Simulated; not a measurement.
# Deformation potentials of Hf2CO2 (MXene monolayer) by GW, part 4 of 4

Wanted: gap changes of Hf2CO2 (MXene monolayer) under several strains (per length; ions relaxed at each).

A semilocal functional, HSE06 and G0W0, plane waves, PAW. Known limits of the many-body steps: not at the basis limit; coarse mesh for a sheet; no spin-orbit coupling.

So far. Step 21 (Uniaxial along x -0.5 %: HSE06): The gap stands +0.76 eV against PBE. Step 23 (Uniaxial along y -1.5 %: PBE): The gap is indirect, with the least direct gap 1.14 eV higher.

## (24) Uniaxial along y -1.5 %: G0W0

This step: G0W0 on PBE, plane waves, PAW; PAW set soft_1.

File input.yaml:

```yaml
crystal:
  lattice:
    - [3.2745660449, 0.0, 0.0]
    - [-1.6372830224, 2.7933195205, 0.0]
    - [0.0, 0.0, 32.5]
  atoms:
    - { symbol: C, position: [0.0, 0.0, 0.5] }
    - { symbol: Hf, position: [0.331983282, 0.6639665641, 0.5425070324] }
    - { symbol: Hf, position: [0.668016718, 0.3360334359, 0.4574929676] }
    - { symbol: O, position: [0.6676484915, 0.3352969829, 0.5716135565] }
    - { symbol: O, position: [0.3323515085, 0.6647030171, 0.4283864435] }
  periodic: [true, true, false]
kpoints:
  mp_grid: { grid: [6, 6, 1] }
hamiltonian:
  xc: pbe
  pseudopotentials: { kind: paw, paw: { folder: soft_1 } }
scf:
  occupations: { method: fixed }
gw:
  n_empty_bands: 318
  ecut_chi: 60.0
  qp_bands: [v2, c2]
  qp_kpoints: band_edges
  screening: { model: contour_deformation }
```

Launch:

```
> dft run input.yaml --threads 4 --pin off --max-ram 17510MiB --backend cpu --events-out ev --progress --plain --runs-dir out
```

Numbers of over 12 decimals in the logs are rounded to 6 here.

Log:

```text
[...]
Crystal: 5 atoms, lattice volume = 297.275 Å³
Basis set: ecut = 420 eV, 5925 PW (Γ)
Bands: 41, of which v1, the nominal top of the filled ones, is band 34 counted from 1 (33 counted from 0)
Symmetry: 4 space group operations
[...]
k-points: 13 of 36
[...]
1    36     -2.2994   -12.1385    -4.5364   -17.5814  0.7401    -1.3571    -1.3928  root
[...]
11    33     -6.9159   -21.1110     3.0642   -17.7897  0.7241    -7.1743    -7.1729  root
    11    34     -6.4629   -19.6173     2.3893   -17.0415  0.7331    -6.6505    -6.6495  root
    11    35     -4.4567   -12.8991    -3.0972   -16.7324  0.7531    -3.7034    -3.7207  root
    11    36     -1.9056   -11.2829    -4.8105   -17.0174  0.7324    -0.9505    -0.9816  root
[key lines of the parts left out:]
SCF converged after 10 iterations
Free energy (F): -32836.567455 eV
Fermi energy:    -5.319453 eV
```

Elapsed: 3.7 min, on 4 threads of Arm Neoverse V1, shared host; peak memory 2 GiB; 14 min of CPU time.

This step gave:

```yaml
bands_summed: 352
plane_waves_in_the_screening_matrix: 297
g0w0_gap_on_the_mesh: 1.660 eV
k_of_the_valence_top: 0, 0, 0
k_of_the_conduction_bottom: -0.5, 0, 0
starting_gap_on_the_mesh: 0.8628 eV
least_direct_g0w0_gap_on_the_computed_points: 2.929 eV
```

The gap on the mesh goes from 0.86 eV to 1.66 eV, a correction of +0.80 eV. Between the two edge states, bare exchange in place of the xc potential would open the gap by 5.95 eV, and correlation takes back 5.16 eV.

## (25) Uniaxial along y -1.5 %: PBE+SOC

This step: DFT, PBE with spin-orbit coupling, plane waves, PAW; PAW set soft_1.

Changes to input.yaml since step 24:

```diff
@@ -14,12 +14,21 @@
   mp_grid: { grid: [6, 6, 1] }
+  band_path:
+    path: [[0.0, 0.0, 0.0], [0.5, 0.0, 0.0], [0.3333333333, 0.3333333333, 0.0]]
+    npoints: 1
 hamiltonian:
   xc: pbe
-  pseudopotentials: { kind: paw, paw: { folder: soft_1 } }
+  pseudopotentials: { kind: paw_fr, paw: { folder: soft_1 } }
 scf:
-  occupations: { method: fixed }
-gw:
-  n_empty_bands: 318
-  ecut_chi: 60.0
-  qp_bands: [v2, c2]
-  qp_kpoints: band_edges
-  screening: { model: contour_deformation }
+  occupations: { method: fermi_dirac, width: 0.02 }
+  n_extra_bands: 10
+magnetization:
+  noncollinear: true
+  spin_orbit: true
+output:
+  eigenvalues: true
+  forces: true
+  stress: true
+  write_density: true
+  write_potential: true
+  elf: true
+  volumetric_format: npy
```

Log:

```text
[...]
Crystal: 5 atoms, lattice volume = 297.275 Å³
Basis set: ecut = 420 eV, 5925 PW (Γ), exchange–correlation on 48×48×450 points (8 copies of the dense FFT grid, shifted against one another)
Bands: 78, of which v1, the nominal top of the filled ones, is band 68 counted from 1 (67 counted from 0)
Symmetry: 4 space group operations + 4 with time reversal
[...]
k-point 1: bands = [... 64 lower, -6.4248, -6.4248, -6.1293, -6.1293, -3.5245, -3.5245, -2.3427, -2.3427, ... 6 higher]
  k-point 2: bands = [... 64 lower, -6.8692, -6.8692, -6.5674, -6.5674, -4.1486, -4.1486, -1.7919, -1.7919, ... 6 higher]
  k-point 12: bands = [... 64 lower, -7.4389, -7.4389, -7.1449, -7.1449, -3.4525, -3.4525, -1.6996, -1.6996, ... 6 higher]
[key lines of the parts left out:]
SCF converged after 10 iterations
Magnetization: |M| = 0.0000 μB,  M = (+0.0000, +0.0000, +0.0000) μB
Free energy (F): -32873.848646 eV
Fermi energy:    -4.887629 eV
P = ½ c Tr σ = 2.6564 N/m
```

The job ended after 45 s (4 threads; peak memory 1.8 GiB; 2.8 min of CPU time).

This step gave:

- gap: 0.8531 eV
- valence top at: Γ
- conduction bottom at: M
- least direct gap: 1.968 eV
- ionisation potential (top face): 5.306 eV
- electron affinity (top face): 4.453 eV

The gap stands −0.01 eV against PBE.

## (26) Uniaxial along y -1.5 %: HSE06

This step: DFT, HSE06, plane waves, PAW; PAW set soft_1.

input.yaml, the sections that differ from step 25:

```yaml
hamiltonian:
  xc: hse06
  pseudopotentials: { kind: paw, paw: { folder: soft_1 } }
scf:
  occupations: { method: fixed }
  n_extra_bands: 5
output:
  eigenvalues: true
  write_density: true
  write_potential: true
  elf: true
  volumetric_format: npy
# crystal, kpoints: as in step 25
# magnetization: removed
```

Log:

```text
[...]
Crystal: 5 atoms, lattice volume = 297.275 Å³
Basis set: ecut = 420 eV, 5925 PW (Γ)
Bands: 39, of which v1, the nominal top of the filled ones, is band 34 counted from 1 (33 counted from 0)
Symmetry: 4 space group operations
[...]
k-points: 13 of 36
[...]
SCF iter   8: F=-32836.575579 eV  HF=-32836.575591 eV  |F-HF|=1.21e-5  |Δ(HF+E_count)|=   6.36e-5  Δρ=8.18e-5  dr2=1.88e-5  ethr=3.57e-7  ⟨swp⟩=4.2  Hψ=1276  notcnv=0
[...]
k-point 0: bands = [... 30 lower, -10.9307, -7.5728, -5.9828, -5.8990, -2.7903, -2.5980, -2.4551, -0.9002, ... 1 higher]
  k-point 1: bands = [... 30 lower, -10.5255, -7.7147, -7.2178, -6.7339, -3.2014, -1.8299, -1.7984, -0.8610, ... 1 higher]
  k-point 2: bands = [... 30 lower, -10.6620, -9.0353, -7.6678, -7.2908, -3.9286, -1.2140, -0.5620, -0.2628, ... 1 higher]
  k-point 12: bands = [... 30 lower, -10.4218, -9.1235, -8.2452, -8.0448, -3.1464, -1.1107, -0.9172, -0.1897, ... 1 higher]
  the weakly bound empty levels are not read free of the cell's end (exact_exchange)
[key lines of the parts left out:]
Free energy (F): -32837.022134 eV
Fermi energy:    -5.898967 eV
```

The job ended after 1.9 min (4 threads; peak memory 6 GiB; 7.2 min of CPU time).

This step gave:

- gap: 1.621 eV
- valence top at: Γ
- conduction bottom at: M
- least direct gap: 2.904 eV
- ionisation potential (top face): 5.898 eV
- electron affinity (top face): 4.278 eV

The gap stands +0.76 eV against PBE.

## (27) Gaps under strain

Gaps in eV; G0W0 is the start's gap plus the shift on one mesh and one count of bands for all cells.

| strain | PBE | G0W0@PBE | PBE+SOC | HSE06 | change, PBE | change, G0W0@PBE | change, PBE+SOC | change, HSE06 |
| --- | --- | --- | --- | --- | --- | --- | --- | --- |
| unstrained | 0.98 | 1.80 | 0.94 | 1.75 | - | - | - | - |
| biaxial in xy +4.0 % | 1.25 | 2.12 | 1.20 | 2.03 | +0.267 | +0.319 | +0.259 | +0.288 |
| biaxial in xy +3.0 % | 1.19 | 2.06 | 1.15 | 1.98 | +0.213 | +0.261 | +0.207 | +0.231 |
| uniaxial along x -0.5 % | 0.94 | 1.76 | 0.92 | 1.70 | −0.041 | −0.048 | −0.029 | −0.043 |
| uniaxial along y -1.5 % | 0.86 | 1.66 | 0.85 | 1.62 | −0.117 | −0.143 | −0.091 | −0.124 |

## (28) What came out

```yaml
unstrained: PBE 0.98, G0W0@PBE 1.80, PBE+SOC 0.94, HSE06 1.75 eV
biaxial_in_xy_plus_4p0: PBE 1.25, G0W0@PBE 2.12, PBE+SOC 1.20, HSE06 2.03 eV
biaxial_in_xy_plus_3p0: PBE 1.19, G0W0@PBE 2.06, PBE+SOC 1.15, HSE06 1.98 eV
uniaxial_along_x_minus_0p5: PBE 0.94, G0W0@PBE 1.76, PBE+SOC 0.92, HSE06 1.70 eV
uniaxial_along_y_minus_1p5: PBE 0.86, G0W0@PBE 1.66, PBE+SOC 0.85, HSE06 1.62 eV
```

In words: Biaxial in xy +4.0 %: the G0W0@PBE gap changes by +0.32 eV. Biaxial in xy +3.0 %: the G0W0@PBE gap changes by +0.26 eV. Uniaxial along x -0.5 %: the G0W0@PBE gap changes by −0.05 eV. Uniaxial along y -1.5 %: the G0W0@PBE gap changes by −0.14 eV. The slope for biaxial xy strain is +0.080 eV for each per cent, between unstrained and biaxial in xy +4.0 %. The slope for uniaxial y strain is +0.096 eV for each per cent, between uniaxial along y -1.5 % and unstrained. PBE misses the unstrained G0W0@PBE gap by −0.82 eV but its changes by 0.052 eV at most. PBE+SOC misses the unstrained G0W0@PBE gap by −0.86 eV but its changes by 0.060 eV at most. HSE06 misses the unstrained G0W0@PBE gap by −0.06 eV but its changes by 0.031 eV at most. Levels are read on the mesh, at the zone's corners and at the band edges found on the unstrained path, so a valley that moves off them is missed. The count of screening plane waves jumps between cells, which leaves noise of a few hundredths of an eV in G0W0. The mesh in the plane is coarse for a sheet; gap and any exciton binding can still move on denser ones. The many-body steps are scalar-relativistic: spin-orbit coupling is not in them.

[Paths, hosts, dates, memory and timing lines, banners, echoed tables and standing remarks are left out of the program output.]

[Logs are printed without paths, hosts, clocks, repeated set-up lines and the standing remarks that a program may print on its own settings, such as how far it seeks lower states.]

[Runs of the session that timed out or met a known fault of the program may be left out.]

[Cells called generated may have been cut or substituted from an entry of the Crystallography Open Database or the Materials Project.]

[Hosts, paths, dates, database ids (printed as entryN), source tags and the programs' standing remarks are cut or masked in the printed files.]
